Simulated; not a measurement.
# Simulated STM of Ni(211), part 3 of 3

What would an STM show on Ni(211) at several biases?

Plane-wave DFT, LDA, built-in PAW (the session's first sound run).

So far, work function, upper face (eV): step 2 (relaxing the slab) 5.17.

### 3. Band densities for the images (continued)

Level of this step: plane-wave DFT, LDA, built-in PAW; Tersoff-Hamann images.

Band density in the cb plane at fractional x = 0.500, with atoms of Ni within 0.2 Å of it.

Values in units of 1e-1 Å⁻³, 9 rows by 16 columns, each cell a mean:
```
0.0 0.0 1.3 2.1 0.0 0.0 0.3 1.2 0.0 0.0 0.2 0.6 0.1 0.0 0.0 0.0
0.0 0.0 0.1 0.1 0.0 0.1 0.1 0.0 0.0 0.1 0.2 0.1 0.0 0.0 0.0 0.0
0.0 0.0 0.0 0.0 0.0 2.3 0.9 0.0 0.0 1.8 2.7 0.1 0.0 0.0 0.0 0.0
0.0 0.0 0.0 0.0 0.0 1.3 0.6 0.0 0.0 0.5 0.7 0.0 0.0 0.0 0.0 0.0
0.0 0.0 0.0 0.0 0.1 0.1 0.0 0.0 0.3 0.1 0.0 0.0 0.0 0.0 0.0 0.0
0.0 0.0 0.0 0.2 3.4 0.1 0.0 0.1 3.7 0.3 0.0 0.0 0.0 0.0 0.0 0.0
0.0 0.0 0.0 0.1 1.9 0.1 0.0 0.0 1.3 0.2 0.0 0.0 0.0 0.0 0.0 0.0
0.0 0.0 0.2 0.1 0.1 0.0 0.1 0.1 0.0 0.0 0.3 0.7 0.1 0.0 0.0 0.0
0.0 0.1 2.7 3.5 0.0 0.0 0.5 2.6 0.0 0.0 1.3 5.4 0.2 0.0 0.0 0.0
```
Columns run along c (16.0 Å, from fractional 0.22 to 0.84 of the cell), rows up along b (6.1 Å). Atoms in or near the plane, at fractional coordinates: Ni at (0.33, 0.00), Ni at (0.39, 0.33), Ni at (0.44, 0.67), Ni at (0.49, 0.01), Ni at (0.55, 0.35), Ni at (0.60, 0.69), Ni at (0.65, 0.04).

Band density in the cb plane at fractional x = 0.500, with atoms of Ni within 0.2 Å of it.

Ten steps, logarithmic in the rise over the least value, from '0' (0.0 Å⁻³) to '9' (4.8 Å⁻³), each cell a mean:
```
00000147873000000147741000001355420000000000
00000123431000000013310000000112110000000000
00000001100000011000000000121100000000000000
00000000000000244200000002465210000000000000
00000000000001488510000003798410000000000000
00000000000001488520000002587410000000000000
00000000000000255310000001243100000000000000
00000000000000011100000110010000000000000000
00000000001232000000013431000000000000000000
00000000013675200000026873000000000000000000
00000000013897300000026984100000000000000000
00000000012575200000014652000000000000000000
00000000001221000000001110000011100000000000
00000112210000000012210000001344310000000000
00000135652000000146630000002688521000000000
00000248983000000159851000002699521000000000
```
Columns run along c (16.0 Å, from fractional 0.22 to 0.84 of the cell), rows up along b (6.1 Å). Atoms in or near the plane, at fractional coordinates: Ni at (0.33, 0.00), Ni at (0.39, 0.33), Ni at (0.44, 0.67), Ni at (0.49, 0.01), Ni at (0.55, 0.35), Ni at (0.60, 0.69), Ni at (0.65, 0.04).

By hand: a state at energy E under a flat barrier decays with κ = 0.512 √(barrier in eV) Å⁻¹. For the window at +0.2 V the mean barrier is 5.18 − (+0.10) = 5.08 eV, so κ = 1.15 Å⁻¹ for states at the zone centre; the fit gives 1.24 Å⁻¹. It is larger, as for states with momentum along the surface, which decay faster.

Over the biases and setpoints the corrugation runs from 0.39 to 0.89 Å.

### 4. The same run with other settings

A run with a changed input: it repeats the earlier run that gave the images with kpoints.mp_grid.grid from [24, 10, 1] to [6, 3, 1]; its output block differs too.

File input.yaml:

```yaml
crystal:
  lattice:
    - [2.48901587, 0.0, 0.0]
    - [0.0, 6.09681884, 0.0]
    - [0.0, 0.0, 25.6222038946]
  atoms:
    - { symbol: Ni, position: [0.5, 0.0, 0.3317435157], spin: 0.7 }
    - { symbol: Ni, position: [0.0, 0.66666667, 0.3597862631], spin: 0.7 }
    - { symbol: Ni, position: [0.5, 0.33333333, 0.3878290105], spin: 0.7 }
    - { symbol: Ni, position: [0.0, 0.0, 0.4158717579], spin: 0.7 }
    - { symbol: Ni, position: [0.5, 0.6670112561, 0.4404414883], spin: 0.7 }
    - { symbol: Ni, position: [0.0, 0.3377022628, 0.4676485434], spin: 0.7 }
    - { symbol: Ni, position: [0.5, 0.0065689565, 0.4944100496], spin: 0.7 }
    - { symbol: Ni, position: [0.0, 0.6765494057, 0.5215777978], spin: 0.7 }
    - { symbol: Ni, position: [0.5, 0.3477407175, 0.5473347529], spin: 0.7 }
    - { symbol: Ni, position: [0.0, 0.0122780003, 0.5734553197], spin: 0.7 }
    - { symbol: Ni, position: [0.5, 0.6871386043, 0.6032977294], spin: 0.7 }
    - { symbol: Ni, position: [0.0, 0.3588122815, 0.6259056034], spin: 0.7 }
    - { symbol: Ni, position: [0.5, 0.0407140393, 0.6492681882], spin: 0.7 }
magnetization:
  spin_polarized: true
kpoints:
  mp_grid: { grid: [6, 3, 1] }
hamiltonian:
  xc: lda
scf:
  occupations: { method: fermi_dirac, width: 0.05 }
  convergence: { dr2_threshold: 1.0e-09 }
  n_extra_bands: 26
efield:
  axis: 3
  dipole_correction: true
  ramp_position: 0.97
  ramp_width: 0.06
output:
  band_densities: [{ e_range: [-0.7, 0] }, { e_range: [0, 0.7] }]
  write_potential: true
  write_density: true
  volumetric_format: npy
```

The run is started by

```bash
> dft run input.yaml --threads 4 --pin off --max-ram 12288MiB --backend cpu --events-out ev --progress --plain --runs-dir out
```

Numbers of over 12 decimals in the logs are rounded to 6 here.

The program printed:

```text
[...]
Crystal: 13 atoms, lattice volume = 388.819 Å³
Basis set: ecut = 420 eV, 7537 PW (Γ)
Bands: 143, of which v1, the nominal top of the filled ones, is band 117 counted from 1 (116 counted from 0)
Symmetry: 2 space group operations
k-points: 8 of 18 (time reversal used)
[...]
Starting moments: Σ|m| = 9.1 μB on 13 of 13 sites
[...]
SCF iter   1: F=—  HF=-75036.381801 eV  |F-HF|=—  |Δ(HF+E_count)|=         —  Δρ=4.42e-2 (↑1.81e-2 ↓4.42e-2)  dr2=1.51e1  dr2_m=1.82e0  M=10.380 μB ∫|m|=10.887 μB  β_m=1.00  ethr=3.10e-3  p=0.000 e·Å  D=1.18e-6 V/Å  ΔV_dip=-0.00 eV  dr2_dipole=2.87e-2  V_vac-E_F(+/−)=7.44/7.44 eV  ⟨swp⟩=9.0  Hψ=11218  notcnv=0  defer=106
[...]
SCF iter  21: F=-75048.164717 eV  HF=-75048.164717 eV  |F-HF|=1.02e-10  |Δ(HF+E_count)|=   1.63e-8  Δρ=7.03e-8 (↑1.54e-8 ↓7.03e-8)  dr2=4.27e-11  dr2_m=3.19e-12  M=8.492 μB ∫|m|=9.399 μB  ethr=1.00e-12  p=-0.008 e·Å  D=-3.81e-3 V/Å  ΔV_dip=0.10 eV  dr2_dipole=4.15e-12  V_vac-E_F(+/−)=5.18/5.09 eV  ⟨swp⟩=2.0  Hψ=5259  notcnv=0
SCF 1 converged in 21 iterations: F = -75048.164717 eV  dr2 = 4.27e-11
[...]
SCF converged after 21 iterations
Magnetization: 8.4923 μB (121.2461 up, 112.7539 down)
Absolute magnetization: 9.4076 μB (∫|ρ↑−ρ↓|, with the PAW one-centre terms)
[...]
Per-site moments (μB) at R_I (Å): [(0.757326, 1.026719), (0.715859, 0.995100), (0.681843, 0.987604), (0.636813, 0.976140), (0.690040, 0.995100), (0.666720, 0.986663), (0.629016, 0.976140), (0.676193, 0.999746), (0.680573, 0.976690), (0.643158, 0.954306), (0.671552, 1.001223), (0.703375, 0.976690), (0.738903, 0.954306)]
Free energy (F): -75048.164717 eV
[...]
Internal energy: -75047.972065 eV  (E = F + TS)
E sigma→0 (E₀):  -75048.068391 eV
Entropy (-TS):   -0.192652 eV (-14.819 meV/atom)
Fermi energy:    3.206904 eV
Dipole field:    D = -0.003816 V/Å  (p = -0.008200 e·Å, saw-weighted, corrected)
Work function:   Φ+ = 5.1845 eV   Φ− = 5.0867 eV
[...]
--- Band table (eV; the first three rows and the last of 16) ---
  k-point 0 ↑: bands = [... 113 lower, 2.4706, 2.5132, 2.5642, 2.6406, 2.6824, 2.6940, 2.7275, 2.7548, ... 22 higher]
  k-point 1 ↑: bands = [... 113 lower, 2.4279, 2.4483, 2.4926, 2.5618, 2.5950, 2.6683, 2.6894, 2.6903, ... 22 higher]
  k-point 2 ↑: bands = [... 113 lower, 2.4157, 2.4585, 2.4837, 2.5297, 2.5760, 2.6263, 2.7002, 3.1066, ... 22 higher]
  k-point 7 ↓: bands = [... 113 lower, 3.4507, 3.4900, 3.5470, 3.6104, 4.2370, 4.3771, 4.8003, 4.8946, ... 22 higher]
--- Band densities, each state counted as filled ---
  window                                       electrons  max residual (eV)  cut levels
  e_range: [-0.7, 0]                8.666667 + 13.000000             2.4e-6           0
  e_range: [0, 0.7]                  1.277778 + 8.888889             3.5e-4           0
```

Run time: 90 s. Hardware: 4 threads of Arm Neoverse V2, shared host; peak memory 1.8 GiB; 5.7 min of CPU time.

```csv
quantity,this run,earlier run,difference
"work function, upper face (eV)",5.185,5.175,0.0092
"work function, lower face (eV)",5.087,5.085,0.0019
dipole along the normal (e·Å),-0.008200,-0.007593,-6.1e-4
total moment (μB),8.492,8.409,0.083
decay constant at -0.7 V (Å⁻¹),1.275,1.272,0.0032
"corrugation at -0.7 V, setpoint from 3 Å (Å)",0.8222,0.8212,9.4e-4
"corrugation at -0.7 V, setpoint from 3 Å, polarised tip (Å)",0.8068,0.7970,0.0098
decay constant at +0.7 V (Å⁻¹),1.174,1.181,-0.0069
"corrugation at +0.7 V, setpoint from 3 Å (Å)",0.7287,0.7500,-0.021
```

What moves beyond 0.01 in its unit (for the dipole 0.5 % and 5e-5 e·Å, for corrugations under 0.1 Å a tenth of their size): dipole along the normal (-0.000607 e·Å), total moment (+0.0835 μB) and corrugation at +0.7 V, setpoint from 3 Å (-0.0213 Å).

The change shows in the results, which are not taken further.

### 5. A changed input

Another changed input: it repeats the earlier run that gave the images with scf.convergence.dr2_threshold from 1e-09 to 1e-11, scf.n_extra_bands from 26 to 4 and scf.lower_state_search to off; its output block differs too.

Changes to input.yaml since step 4:

```diff
@@ -22,3 +22,3 @@
 kpoints:
-  mp_grid: { grid: [6, 3, 1] }
+  mp_grid: { grid: [24, 10, 1] }
 hamiltonian:
@@ -27,4 +27,5 @@
   occupations: { method: fermi_dirac, width: 0.05 }
-  convergence: { dr2_threshold: 1.0e-09 }
-  n_extra_bands: 26
+  convergence: { dr2_threshold: 1.0e-11 }
+  n_extra_bands: 4
+  lower_state_search: "off"
 efield:
```

The program printed:

```text
Error: inconsistent input (scf.n_extra_bands): n_bands = 121 cannot host the net starting moment |Σ_I m_I| = 9.1000 μB: with N_el = 234 the majority spin channel must hold (N_el + |M|)/2 = 121.5500 electrons at no more than one per band — at least 122 bands (121 bands cap the reachable moment at 2·n_bands − N_el = 8.0000 μB); raise scf.n_extra_bands until at least 122 bands are solved (omitted, it auto-derives to 146) or lower the seeds (crystal.atoms[].spin / magnetization.per_species / magnetization.initial_magnetization)
```

It took 0.1 s on 4 threads; peak memory 0.074 GiB.

The program refused the input before any cycle.

The program's message: “Error: inconsistent input (scf.n_extra_bands): n_bands = 121 cannot host the net starting moment |Σ_I m_I| = 9.1000 μB: with N_el = 234 the majority spin channel must hold (N_el + |M|)/2 = 121.5500 el …”

### 6. What came out

| Item | Value |
| --- | --- |
| work function | 5.18 eV |
| filled states, sample bias -0.2 V, setpoint the mean density at 3 Å | corrugation 0.89 Å, highest over Ni |
| filled states, sample bias -0.2 V, setpoint the mean density at 5 Å | corrugation 0.53 Å, highest over Ni |
| filled states, sample bias -0.7 V, setpoint the mean density at 3 Å | corrugation 0.82 Å, highest over Ni |
| filled states, sample bias -0.7 V, setpoint the mean density at 5 Å | corrugation 0.47 Å, highest over Ni |
| filled states, sample bias -1.5 V, setpoint the mean density at 3 Å | corrugation 0.66 Å, highest over Ni |
| filled states, sample bias -1.5 V, setpoint the mean density at 5 Å | corrugation 0.39 Å, highest over Ni |
| empty states, sample bias +0.2 V, setpoint the mean density at 3 Å | corrugation 0.86 Å, highest over Ni |
| empty states, sample bias +0.2 V, setpoint the mean density at 5 Å | corrugation 0.49 Å, highest over Ni |
| empty states, sample bias +0.7 V, setpoint the mean density at 3 Å | corrugation 0.75 Å, highest over Ni |
| empty states, sample bias +0.7 V, setpoint the mean density at 5 Å | corrugation 0.41 Å, highest over Ni |
| empty states, sample bias +1.5 V, setpoint the mean density at 3 Å | corrugation 0.73 Å, highest over Ni |
| empty states, sample bias +1.5 V, setpoint the mean density at 5 Å | corrugation 0.44 Å, highest over Ni |

**Reading.** The bright spots lie over Ni in the filled states and over Ni in the empty states, with corrugations from 0.39 to 0.89 Å. Between 3 and 5 Å the density falls as exp(−2κz) with κ from 1.12 to 1.30 Å⁻¹, so the current drops by a factor of 9.4 to 14 per ångström. A spin-polarised tip changes the corrugation; over all biases run the largest change is from 0.89 to 0.80 Å. On this stepped face the corrugation is mostly the profile of the step. The Tersoff-Hamann model takes an s-wave tip and leaves out forces between tip and sample. The in-plane cell was held at the value typed in, not relaxed. The magnetic order is the one reached from the typed start; other orders were not compared.

[Logs are printed without paths, hosts, clocks, repeated set-up lines and the standing remarks that a program may print on its own settings, such as how far it seeks lower states.]

[Hosts, paths, dates, database ids (printed as entryN), source tags and the programs' standing remarks are cut or masked in the printed files.]
